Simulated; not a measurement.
# The 1T-BiTeI bilayer (AA) under a gate, part 3 of 4

Wanted: Fermi level and gate voltage of the 1T-BiTeI bilayer (AA) as it is charged.

Plane-wave DFT, PBE-D3(BJ), built-in PAW (the session's first sound run).

So far. Step 8 (Gated layer, added electrons 6×10¹³ per cm²): Against the uncharged case this takes +5.86 V.

### Step 9. Gated layer, added electrons -6×10¹³ per cm²

Contents of input.yaml:

```yaml
crystal:
  lattice:
    - [4.3425713452, 0.0, 0.0]
    - [-2.1712856726, 3.7607771027, 0.0]
    - [0.0, 0.0, 50.4919217081]
  atoms:
    - { symbol: I, position: [0.6666666667, 0.3333333333, 0.3941224522] }
    - { symbol: Bi, position: [0.0, 0.0, 0.4353700286] }
    - { symbol: Te, position: [0.3333333333, 0.6666666667, 0.4696307629] }
    - { symbol: I, position: [0.6666666667, 0.3333333333, 0.5304311291] }
    - { symbol: Bi, position: [0.0, 0.0, 0.5716519028] }
    - { symbol: Te, position: [0.3333333333, 0.6666666667, 0.6058775478] }
  periodic: [true, true, false]
  symmetry: { detect: true }
total_charge: 0.097989
kpoints:
  mp_grid: { grid: [36, 36, 1] }
  band_path:
    path: [[0, 0, 0], [0.5, 0, 0], [0.33333333, 0.33333333, 0], [0, 0, 0]]
    npoints: 16
hamiltonian:
  xc: pbe
  dispersion: d3bj
scf:
  occupations: { method: fermi_dirac, width: 0.02585 }
  convergence: { dr2_threshold: 1.0e-10 }
output:
  forces: true
  eigenvalues: true
  dos: { projected: true, e_range: [-3, 3], de: 0.01 }
  write_potential: true
  write_density: true
  volumetric_format: npy
  elf: true
external_charges:
  - { charge: 0, barrier: 10, axis: 3, height: 35.092, sigma: 0.25 }
  - { charge: -0.097989, axis: 3, height: 36.592, sigma: 0.5 }
```

Command:

```console
> dft run input.yaml --threads 4 --pin off --max-ram 12288MiB --backend cpu --events-out ev --progress --plain --runs-dir out
```

Numbers of over 12 decimals in the logs are rounded to 6 here.

The program printed:

```text
[...]
Crystal: 6 atoms, lattice volume = 824.606 Å³
Basis set: ecut = 420 eV, 16243 PW (Γ), exchange–correlation on 60×60×720 points (8 copies of the dense FFT grid, shifted against one another)
Bands: 58, of which v1, the nominal top of the filled ones, is band 48 counted from 1 (47 counted from 0)
Symmetry: 6 space group operations
[...]
k-points: 127 of 1296 (time reversal used)
[...]
--- Band table (eV; the first three rows and the last of 127) ---
  k-point 0: bands = [... 44 lower, -8.8179, -8.7145, -8.7145, -8.3283, -6.8078, -6.5497, -6.1628, -6.1628, ... 6 higher]
  k-point 1: bands = [... 44 lower, -8.8148, -8.7386, -8.7143, -8.2802, -6.7636, -6.5332, -6.1500, -6.1385, ... 6 higher]
  k-point 2: bands = [... 44 lower, -8.8262, -8.7145, -8.6305, -8.2122, -6.6574, -6.4732, -6.1127, -6.1027, ... 6 higher]
  k-point 126: bands = [... 44 lower, -9.3647, -9.2162, -9.1652, -8.7485, -5.8119, -5.3241, -5.0919, -4.9126, ... 6 higher]
[key lines of the parts left out:]
SCF converged after 14 iterations
Free energy (F): -53782.203511 eV
Fermi energy:    -8.220398 eV
```

Wall time 7.4 min (4 threads of Arm Neoverse V2, shared host); peak memory 4.1 GiB; 29 min of CPU time.

Against the uncharged case this takes -6.24 V.

### Step 10. The series together

This step: plane-wave DFT, PBE-D3(BJ), built-in PAW; charging by gates.

The potential behind each gate is read from every run and counted from the uncharged case.

Voltage on the gate against the layer's Fermi level, from the uncharged case. Gate voltage against added electrons:

```csv
added electrons (10¹³ per cm²),gate voltage (V)
-6.00,-6.24
-2.00,-2.54
-0.50,-1.07
0.00,0
0.50,1.04
2.00,2.43
6.00,5.86
```

Charge step over voltage step between neighbouring densities. Total capacitance against added electrons:

```csv
added electrons (10¹³ per cm²),total capacitance (µF/cm²)
-4.00,1.73
-1.25,1.63
-0.25,0.749
0.25,0.770
1.25,1.73
4.00,1.86
```

Work function of the face away from the gate. Table of work function of the far face by added electrons:

```csv
added electrons (1e13 /cm²),work function of the far face (eV)
-6.00,5.77
-2.00,5.80
-0.50,5.79
0.00,5.21
0.50,4.61
2.00,4.53
6.00,4.44
```

By hand: 10¹³ electrons per cm² are 0.001 e/Å², which by Gauss's law end a field of 0.181 V/Å. At 6×10¹³ holes per cm² the field towards a gate is 1.086 V/Å, which over the 6 Å from the outer atoms would drop 6.51 V; the run needs 6.24 V.

### Step 11. Relaxing the charged layer, added electrons -6×10¹³ per cm²

This step: plane-wave DFT, PBE-D3(BJ), built-in PAW.

The charged layer is pulled towards the gate and its bonds change, so the atoms are relaxed with one height held.

input.yaml, the sections that differ from step 9:

```yaml
kpoints:
  mp_grid: { grid: [12, 12, 1] }
scf:
  occupations: { method: fermi_dirac, width: 0.05 }
  convergence: { dr2_threshold: 1.0e-09 }
relax:
  f_tol: 0.003
  max_steps: 50
  constraints: [{ site: 3, fix: z }]
output:
  write_potential: true
  write_density: true
  volumetric_format: npy
# crystal, total_charge, hamiltonian, external_charges: as in step 9
```

The program printed:

```text
[...]
Crystal: 6 atoms, lattice volume = 824.606 Å³
Basis set: ecut = 420 eV, 16243 PW (Γ), exchange–correlation on 60×60×720 points (8 copies of the dense FFT grid, shifted against one another)
Bands: 58, of which v1, the nominal top of the filled ones, is band 48 counted from 1 (47 counted from 0)
Symmetry: 6 space group operations
[...]
k-points: 19 of 144 (time reversal used)
[...]
SCF iter  11: F=-53782.208228 eV  HF=-53782.208228 eV  |F-HF|=3.97e-9  |Δ(HF+E_count)|=   1.18e-8  Δρ=1.69e-7  dr2=8.48e-10  ethr=1.04e-12  ⟨swp⟩=12.7  Hψ=9923  notcnv=0
SCF 1 converged in 11 iterations: F = -53782.208228 eV  dr2 = 8.48e-10
[...]
relax step   1: F+E_penalty+E_count = -53782.20822809 eV  Δ(F+E_penalty+E_count) = +0.000e0 eV  max|allowed force component| = 1.589e-1 eV/Å  Δτ_max = 0.0000 Å  (11 SCF iters, accepted)
[...]
SCF iter  10: F=-53782.213172 eV  HF=-53782.213172 eV  |F-HF|=3.25e-9  |Δ(HF+E_count)|=   5.19e-9  Δρ=1.02e-7  dr2=3.22e-10  ethr=1.04e-12  ⟨swp⟩=14.2  Hψ=8575  notcnv=0
SCF 2 converged in 10 iterations: F = -53782.213172 eV  dr2 = 3.22e-10
relax step   2: F+E_penalty+E_count = -53782.21317228 eV  Δ(F+E_penalty+E_count) = -4.944e-3 eV  max|allowed force component| = 3.438e-2 eV/Å  Δτ_max = 0.0677 Å  (10 SCF iters, accepted)
SCF iter   1: F=—  HF=-53782.213906 eV  |F-HF|=—  |Δ(HF+E_count)|=         —  Δρ=3.25e-4  dr2=9.21e-4  ethr=4.73e-5  ⟨swp⟩=5.1  Hψ=2291  notcnv=0  defer=68
[...]
SCF iter   9: F=-53782.213958 eV  HF=-53782.213958 eV  |F-HF|=1.90e-9  |Δ(HF+E_count)|=  1.53e-10  Δρ=1.65e-7  dr2=4.63e-10  ethr=1.04e-12  ⟨swp⟩=15.3  Hψ=9140  notcnv=0
SCF 3 converged in 9 iterations: F = -53782.213958 eV  dr2 = 4.63e-10
relax step   3: F+E_penalty+E_count = -53782.21395798 eV  Δ(F+E_penalty+E_count) = -7.857e-4 eV  max|allowed force component| = 2.081e-2 eV/Å  Δτ_max = 0.0238 Å  (9 SCF iters, accepted)
[...]
relax step   4: F+E_penalty+E_count = -53782.21419801 eV  Δ(F+E_penalty+E_count) = -2.400e-4 eV  max|allowed force component| = 2.121e-3 eV/Å  Δτ_max = 0.0230 Å  (9 SCF iters, accepted)
SCF iter   1: F=—  HF=-53782.214042 eV  |F-HF|=—  |Δ(HF+E_count)|=         —  Δρ=1.26e-4  dr2=8.96e-5  ethr=1.19e-6  ⟨swp⟩=4.5  Hψ=3018  notcnv=0  defer=68
[...]
SCF iter   8: F=-53782.214218 eV  HF=-53782.214218 eV  |F-HF|=3.06e-10  |Δ(HF+E_count)|=   4.26e-9  Δρ=1.01e-7  dr2=5.75e-10  ethr=1.04e-12  ⟨swp⟩=12.2  Hψ=7351  notcnv=0
SCF 5 converged in 8 iterations: F = -53782.214218 eV  dr2 = 5.75e-10
relax step   5: F+E_penalty+E_count = -53782.21421767 eV  Δ(F+E_penalty+E_count) = -1.965e-5 eV  max|allowed force component| = 7.523e-4 eV/Å  Δτ_max = 0.0098 Å  (8 SCF iters, accepted)
[...]
the band table was solved once a step of the walk had ended and its energy, with any forces and stress, was formed, with the checks that follow a solve (9048 applications of the Hamiltonian). They found nothing against the state; the energy, forces and stress were not computed again (output.eigenvalues in the input reference)
[...]
SCF converged after 8 iterations
Free energy (F): -53782.214218 eV
[...]
Internal energy: -53782.204045 eV  (E = F + TS)
E sigma→0 (E₀):  -53782.209131 eV
Entropy (-TS):   -0.010173 eV (-1.696 meV/atom)
Fermi energy:    -8.139557 eV
[...]
--- Forces (eV/Å), atoms and charges each counted from 1 ---
  atom   1  I      0.00000000    -0.00000000     0.00022751
  atom   2  Bi     0.00000000    -0.00000000    -0.00075232
  atom   3  Te    -0.00000000     0.00000000     0.00033486
  atom   4  I     -0.00000000    -0.00000000     0.05291881
  atom   5  Bi    -0.00000000    -0.00000000    -0.00028863
  atom   6  Te    -0.00000000     0.00000000     0.00041109
  external charge   1     0.00000000     0.00000000     0.00034421
  external charge   2     0.00000000     0.00000000    -0.05319420
  max |Σ_I F_I| component, the external charges' with the atoms': 1.32e-6 eV/Å
--- Band table (eV; the first three rows and the last of 19) ---
  k-point 0: bands = [... 44 lower, -8.7981, -8.6733, -8.6733, -8.2605, -6.7616, -6.4810, -6.1386, -6.1386, ... 6 higher]
  k-point 1: bands = [... 44 lower, -8.8204, -8.6696, -8.4692, -8.1273, -6.5225, -6.3147, -6.0628, -6.0309, ... 6 higher]
  k-point 2: bands = [... 44 lower, -8.9031, -8.6991, -8.4552, -8.2325, -6.4188, -6.0318, -5.7881, -5.6085, ... 6 higher]
  k-point 18: bands = [... 44 lower, -9.2939, -9.2316, -9.1085, -8.7079, -5.8403, -5.3097, -5.0683, -4.9193, ... 6 higher]
--- Relaxed structure (5 steps of the walk, 5 accepted, 0 SCFs on fresh bases) ---
  F+E_penalty+E_count = -53782.21421767 eV   max|allowed force component| = 7.523e-4 eV/Å
  cell:  # Å, volume = 824.6059 Å³
    - [4.342571, 0.0, 0.0]
    - [-2.171286, 3.760777, 0.0]
    - [0.0, 0.0, 50.4919217081]
  atoms:
    - { symbol: I, position: [0.666667, 0.333333, 0.395470] }
    - { symbol: Bi, position: [-4.1873855667093925e-19, 0, 0.436942] }
    - { symbol: Te, position: [0.333333, 0.666667, 0.471147] }
    - { symbol: I, position: [0.666667, 0.333333, 0.530431] }
    - { symbol: Bi, position: [0, 0, 0.572687] }
    - { symbol: Te, position: [0.333333, 0.666667, 0.606918] }
```

It took 2.4 min on 4 threads; peak memory 1.7 GiB.

Relaxation path:

```csv
step,energy less that of the first step (eV),largest force component (eV/Å)
1,0.0000,0.1589
2,-0.0049,0.0344
3,-0.0057,0.0208
4,-0.0060,0.0021
5,-0.0060,0.0008
```

Forces are held to the 6 operations that the run works with; a distortion that breaks them can't arise in this run.

The atoms that moved most (Å):

```csv
atom,dx,dy,dz,length
Bi2,0.000,0.000,0.079,0.079
Te3,0.000,0.000,0.077,0.077
I1,0.000,0.000,0.068,0.068
Te6,0.000,0.000,0.053,0.053
Bi5,0.000,0.000,0.052,0.052
```

The relaxed structure:

```xyz
6
Lattice="4.3426 0.0000 0.0000 -2.1713 3.7608 0.0000 0.0000 0.0000 50.4919" Properties=species:S:1:pos:R:3
I     2.1713    1.2536   19.9680
Bi    0.0000    0.0000   22.0620
Te    0.0000    2.5072   23.7891
I     2.1713    1.2536   26.7825
Bi    0.0000    0.0000   28.9160
Te    0.0000    2.5072   30.6445
```

This step gave:

* energy at zero smearing: -53782.2091 eV
* potential beyond the upper barrier and gate, less the barrier, from the Fermi level: 10.51 eV

The relaxation took 5 steps and lowered the energy by 0.0060 eV; the largest force on the free atoms ends at 7.5e-4 eV/Å.

### Step 12. Relaxing the charged layer, added electrons 6×10¹³ per cm²

input.yaml, as its differences from that of step 11:

```diff
@@ -14,3 +14,3 @@
   symmetry: { detect: true }
-total_charge: 0.097989
+total_charge: -0.097989
 kpoints:
@@ -29,3 +29,3 @@
   - { charge: 0, barrier: 10, axis: 3, height: 35.092, sigma: 0.25 }
-  - { charge: -0.097989, axis: 3, height: 36.592, sigma: 0.5 }
+  - { charge: 0.097989, axis: 3, height: 36.592, sigma: 0.5 }
 output:
```

The program printed:

```text
[...]
Crystal: 6 atoms, lattice volume = 824.606 Å³
Basis set: ecut = 420 eV, 16243 PW (Γ), exchange–correlation on 60×60×720 points (8 copies of the dense FFT grid, shifted against one another)
Bands: 58, of which v1, the nominal top of the filled ones, is band 48 counted from 1 (47 counted from 0)
Symmetry: 6 space group operations
[...]
k-points: 19 of 144 (time reversal used)
[...]
SCF iter  14: F=-53783.090268 eV  HF=-53783.090268 eV  |F-HF|=2.46e-9  |Δ(HF+E_count)|=   1.98e-9  Δρ=1.37e-7  dr2=9.31e-10  ethr=1.04e-12  ⟨swp⟩=9.3  Hψ=7164  notcnv=0
SCF 1 converged in 14 iterations: F = -53783.090268 eV  dr2 = 9.31e-10
[...]
relax step   1: F+E_penalty+E_count = -53783.09026784 eV  Δ(F+E_penalty+E_count) = +0.000e0 eV  max|allowed force component| = 3.754e-2 eV/Å  Δτ_max = 0.0000 Å  (14 SCF iters, accepted)
[...]
SCF iter   9: F=-53783.090382 eV  HF=-53783.090382 eV  |F-HF|=9.78e-9  |Δ(HF+E_count)|=   5.70e-8  Δρ=3.34e-7  dr2=7.86e-10  ethr=1.04e-12  ⟨swp⟩=10.8  Hψ=9448  notcnv=0
SCF 2 converged in 9 iterations: F = -53783.090382 eV  dr2 = 7.86e-10
relax step   2: F+E_penalty+E_count = -53783.09038186 eV  Δ(F+E_penalty+E_count) = -1.140e-4 eV  max|allowed force component| = 1.626e-2 eV/Å  Δτ_max = 0.0103 Å  (9 SCF iters, accepted)
SCF iter   1: F=—  HF=-53783.090273 eV  |F-HF|=—  |Δ(HF+E_count)|=         —  Δρ=2.46e-5  dr2=9.44e-5  ethr=5.28e-7  ⟨swp⟩=2.5  Hψ=1896  notcnv=0  defer=28
[...]
SCF iter   8: F=-53783.090399 eV  HF=-53783.090399 eV  |F-HF|=7.09e-9  |Δ(HF+E_count)|=   2.17e-8  Δρ=2.17e-7  dr2=2.98e-10  ethr=1.04e-12  ⟨swp⟩=13.1  Hψ=8686  notcnv=0
SCF 3 converged in 8 iterations: F = -53783.090399 eV  dr2 = 2.98e-10
relax step   3: F+E_penalty+E_count = -53783.09039856 eV  Δ(F+E_penalty+E_count) = -1.670e-5 eV  max|allowed force component| = 9.868e-4 eV/Å  Δτ_max = 0.0022 Å  (8 SCF iters, accepted)
[...]
SCF converged after 8 iterations
Free energy (F): -53783.090399 eV
[...]
Internal energy: -53783.083607 eV  (E = F + TS)
E sigma→0 (E₀):  -53783.087003 eV
Entropy (-TS):   -0.006791 eV (-1.132 meV/atom)
Fermi energy:    -1.527276 eV
[...]
--- Forces (eV/Å), atoms and charges each counted from 1 ---
  atom   1  I      0.00000000    -0.00000000     0.00002891
  atom   2  Bi     0.00000000    -0.00000000    -0.00068938
  atom   3  Te    -0.00000000     0.00000000     0.00056879
  atom   4  I      0.00000000    -0.00000000     0.04861593
  atom   5  Bi    -0.00000000    -0.00000000    -0.00063202
  atom   6  Te    -0.00000000     0.00000000     0.00098676
  external charge   1     0.00000000     0.00000000     0.00430342
  external charge   2     0.00000000     0.00000000    -0.05319112
  max |Σ_I F_I| component, the external charges' with the atoms': 8.70e-6 eV/Å
--- Band table (eV; the first three rows and the last of 19) ---
  k-point 0: bands = [... 44 lower, -3.8585, -3.3836, -3.3836, -3.1286, -1.7332, -1.3058, -1.1827, -1.1827, ... 6 higher]
  k-point 1: bands = [... 44 lower, -3.8213, -3.4844, -3.3855, -2.9544, -1.5669, -1.1667, -1.0741, -0.9869, ... 6 higher]
  k-point 2: bands = [... 44 lower, -3.8956, -3.5313, -3.4283, -3.0064, -1.4642, -0.8760, -0.8257, -0.5997, ... 6 higher]
  k-point 18: bands = [... 44 lower, -4.1915, -4.1104, -3.9833, -3.5075, -0.8445, -0.3339, 0.0880, 0.1003, ... 6 higher]
--- Relaxed structure (3 steps of the walk, 3 accepted, 0 SCFs on fresh bases) ---
  F+E_penalty+E_count = -53783.09039856 eV   max|allowed force component| = 9.868e-4 eV/Å
  cell:  # Å, volume = 824.6059 Å³
    - [4.342571, 0.0, 0.0]
    - [-2.171286, 3.760777, 0.0]
    - [0.0, 0.0, 50.4919217081]
  atoms:
    - { symbol: I, position: [0.666667, 0.333333, 0.394145] }
    - { symbol: Bi, position: [0, 0, 0.435361] }
    - { symbol: Te, position: [0.333333, 0.666667, 0.469634] }
    - { symbol: I, position: [0.666667, 0.333333, 0.530431] }
    - { symbol: Bi, position: [0, 0, 0.571492] }
    - { symbol: Te, position: [0.333333, 0.666667, 0.605748] }
```

Wall time 96 s (4 threads); peak memory 1.6 GiB.

The steps of the relaxation:

```csv
step,energy less that of the first step (eV),largest force component (eV/Å)
1,0.0000,0.0375
2,-0.0001,0.0163
3,-0.0001,0.0010
```

The run keeps the 6 symmetry operations that it works with, so distortions that break them were not tested.

Final coordinates:

```xyz
6
Lattice="4.3426 0.0000 0.0000 -2.1713 3.7608 0.0000 0.0000 0.0000 50.4919" Properties=species:S:1:pos:R:3
I     2.1713    1.2536   19.9011
Bi    0.0000    0.0000   21.9822
Te    0.0000    2.5072   23.7127
I     2.1713    1.2536   26.7825
Bi    0.0000    0.0000   28.8557
Te    0.0000    2.5072   30.5854
```

Numbers from this step:

```yaml
energy_at_zero_smearing: -53783.0870 eV
potential_beyond_the_upper_barrier_and_gate_less_the_barrier_from_the_fermi_level: -1.412 eV
```

The relaxation took 3 steps and lowered the energy by 1.3e-4 eV; the largest force on the free atoms ends at 9.9e-4 eV/Å.

### Step 13. Varying the input

This step: plane-wave DFT, PBE-D3(BJ), built-in PAW, but for the change named below.

A run with a changed input: it repeats the earlier run at 0.5 × 10¹³ added electrons per cm² with hamiltonian.xc from pbe to pbesol, scf.occupations.method from fermi_dirac to gaussian and scf.occupations.width from 0.02585 to 0.01.

Contents of input.yaml:

```yaml
crystal:
  lattice:
    - [4.3425713452, 0.0, 0.0]
    - [-2.1712856726, 3.7607771027, 0.0]
    - [0.0, 0.0, 50.4919217081]
  atoms:
    - { symbol: I, position: [0.6666666667, 0.3333333333, 0.3941224522] }
    - { symbol: Bi, position: [0.0, 0.0, 0.4353700286] }
    - { symbol: Te, position: [0.3333333333, 0.6666666667, 0.4696307629] }
    - { symbol: I, position: [0.6666666667, 0.3333333333, 0.5304311291] }
    - { symbol: Bi, position: [0.0, 0.0, 0.5716519028] }
    - { symbol: Te, position: [0.3333333333, 0.6666666667, 0.6058775478] }
  periodic: [true, true, false]
  symmetry: { detect: true }
total_charge: -0.008166
kpoints:
  mp_grid: { grid: [36, 36, 1] }
  band_path:
    path: [[0, 0, 0], [0.5, 0, 0], [0.33333333, 0.33333333, 0], [0, 0, 0]]
    npoints: 16
hamiltonian:
  xc: pbesol
  dispersion: d3bj
scf:
  occupations: { method: gaussian, width: 0.01 }
  convergence: { dr2_threshold: 1.0e-10 }
output:
  forces: true
  eigenvalues: true
  write_potential: true
  write_density: true
  volumetric_format: npy
external_charges:
  - { charge: 0, barrier: 10, axis: 3, height: 35.092, sigma: 0.25 }
  - { charge: 0.008166, axis: 3, height: 36.592, sigma: 0.5 }
```

The program printed:

```text
[...]
Crystal: 6 atoms, lattice volume = 824.606 Å³
Basis set: ecut = 420 eV, 16243 PW (Γ), exchange–correlation on 60×60×720 points (8 copies of the dense FFT grid, shifted against one another)
Bands: 58, of which v1, the nominal top of the filled ones, is band 48 counted from 1 (47 counted from 0)
Symmetry: 6 space group operations
[...]
k-points: 127 of 1296 (time reversal used)
[...]
SCF iter  16: F=-53155.444020 eV  HF=-53155.444020 eV  |F-HF|=1.24e-10  |Δ(HF+E_count)|=   1.45e-9  Δρ=2.43e-8  dr2=9.51e-12  ethr=1.00e-12  ⟨swp⟩=9.6  Hψ=42103  notcnv=0
SCF 1 converged in 16 iterations: F = -53155.444020 eV  dr2 = 9.51e-12
[...]
SCF converged after 16 iterations
Free energy (F): -53155.444020 eV
[...]
Internal energy: -53155.443997 eV  (E = F + TS)
E sigma→0 (E₀):  -53155.444009 eV
Entropy (-TS):   -0.000022 eV (-0.004 meV/atom)
Fermi energy:    -4.087966 eV
[...]
--- Forces (eV/Å), atoms and charges each counted from 1 ---
  atom   1  I     -0.00000000    -0.00000000     0.23520283
  atom   2  Bi     0.00000000    -0.00000000     0.03443331
  atom   3  Te     0.00000000     0.00000000    -0.12735376
  atom   4  I     -0.00000000    -0.00000000     0.12050006
  atom   5  Bi    -0.00000000    -0.00000000    -0.00153427
  atom   6  Te     0.00000000     0.00000000    -0.26184869
  external charge   1     0.00000000     0.00000000     0.00096995
  external charge   2     0.00000000     0.00000000    -0.00036938
  max |Σ_I F_I| component, the external charges' with the atoms': 5.05e-8 eV/Å
--- Band table (eV; the first three rows and the last of 127) ---
  k-point 0: bands = [... 44 lower, -6.1701, -5.7473, -5.7473, -5.4960, -4.1206, -3.7303, -3.5250, -3.5250, ... 6 higher]
  k-point 1: bands = [... 44 lower, -6.1712, -5.7826, -5.7467, -5.4464, -4.0920, -3.7048, -3.5120, -3.5038, ... 6 higher]
  k-point 2: bands = [... 44 lower, -6.1208, -5.8316, -5.7461, -5.3651, -4.0190, -3.6334, -3.4740, -3.4490, ... 6 higher]
  k-point 126: bands = [... 44 lower, -6.5181, -6.4690, -6.3301, -5.8747, -3.1672, -2.6421, -2.2726, -2.2350, ... 6 higher]
```

Wall time 5.9 min (4 threads); peak memory 4 GiB.

Numbers from this step:

* potential beyond the upper barrier and gate, less the barrier, from the Fermi level: 3.484 eV

(Part 3 of 4 ends here.)

[Logs are printed without paths, hosts, clocks, repeated set-up lines and the standing remarks that a program may print on its own settings, such as how far it seeks lower states.]

[Hosts, paths, dates, database ids (printed as entryN), source tags and the programs' standing remarks are cut or masked in the printed files.]

[Maps of the electrostatic potential energy from the program leave out the sawtooth potential of an applied field or a dipole correction, so their vacuum need not be flat; planar profiles and work functions include it.]
